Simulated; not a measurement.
Records of electronic-structure calculations.

### CrRhS4: relaxing a made-up structure

The structure is monoclinic, space group P2/m (No. 10). Conventional cell: a = 5.574 Å, b = 3.369 Å, c = 5.874 Å, α = 90.00°, β = 110.11°, γ = 90.00°. Nearest to Rh lie 6 S at 2.35 Å. Cr has 6 S at 2.32 to 2.33 Å nearest. Nearest to S lie 2 Cr at 2.33 Å and 1 Rh at 2.35 Å. Nearest to S lie 1 Cr at 2.32 Å and 2 Rh at 2.35 Å. Farther neighbours and most contacts between anions are not listed.

```yaml
method: DFT, PBEsol, plane-wave PAW, files of the set soft_1, scalar-relativistic, ferromagnetic start, cell and ions relaxed at zero pressure; PAW set soft_1 (and 1 further level or step)
program: unnamed code
settings_of_one_run: cutoff 420 eV, 5×7×5 k-mesh, Fermi-Dirac occupations, smearing width 0.05 eV, collinear spin, PAW set soft 1, starting moments 0.6 3 0 0 0 0 μB
cost: 2 runs, 77 s in all on 4 threads of Arm Neoverse V2, shared host (the runs of this entry)
notes: The run is spin-polarised, with a total moment of 1.94 μB a cell (absolute 2.81). The program’s warnings: seeded moment not kept. Bands cross the Fermi level, so it is a metal or semimetal at this level.
space_group_relaxed: P2/m
conventional_cell: a = 5.574, b = 3.369, c = 5.874 Å; α = 90.0°, β = 110.1°, γ = 90.0°
volume_per_atom: 17.27 Å³ (guess 22.26)
total_moment: 1.94 μB in the cell of 6 atoms
```

CrRhS4 relaxes to P2/m with a = 5.574, b = 3.369 and c = 5.874 Å. The guessed volume was 29 % too large.

### A hypothetical structure for CrRhS4

It takes space group Cmmm (No. 65, orthorhombic). The conventional cell has a = 7.479 Å, b = 7.499 Å, c = 3.558 Å, α = 90.00°, β = 90.00°, γ = 90.00°. Rh has 6 S at 2.32 to 2.33 Å nearest. Nearest to Cr lie 6 S at 2.25 to 2.28 Å. Nearest to S lie 1 Cr at 2.25 Å and 2 Rh at 2.32 Å. S has 2 Cr at 2.28 Å and 1 Rh at 2.33 Å nearest. Farther neighbours and most contacts between anions are not listed.

```yaml
method: DFT, PBEsol, plane-wave PAW, files of the set soft_1, scalar-relativistic, ferromagnetic start, cell and ions relaxed at zero pressure; PAW set soft_1 (and 1 further level or step)
program: unnamed code
settings_of_one_run: cutoff 420 eV, 5×5×7 k-mesh, Fermi-Dirac occupations, smearing width 0.05 eV, collinear spin, PAW set soft 1, starting moments 0.6 3 0 0 0 0 μB
cost: 2 runs, 36 s in all on 4 threads of Arm Neoverse V2, shared host (the runs of this entry)
notes: The run is spin-polarised, with a total moment of 1.16 μB a cell (absolute 2.26). The program’s warnings: seeded moment not kept. Bands cross the Fermi level, so it is a metal or semimetal at this level.
space_group_relaxed: Cmmm
conventional_cell: a = 7.479, b = 7.499, c = 3.558 Å; α = 90.0°, β = 90.0°, γ = 90.0°
volume_per_atom: 16.63 Å³ (guess 17.40)
total_moment: 1.16 μB in the cell of 6 atoms
```

CrRhS4 relaxes to Cmmm with a = 7.479, b = 7.499 and c = 3.558 Å. The guessed volume was 5 % too large.

[Logs are printed without paths, hosts, clocks, repeated set-up lines and the standing remarks that a program may print on its own settings, such as how far it seeks lower states.]

[Hosts, paths, dates, database ids (printed as entryN), source tags and the programs' standing remarks are cut or masked in the printed files.]
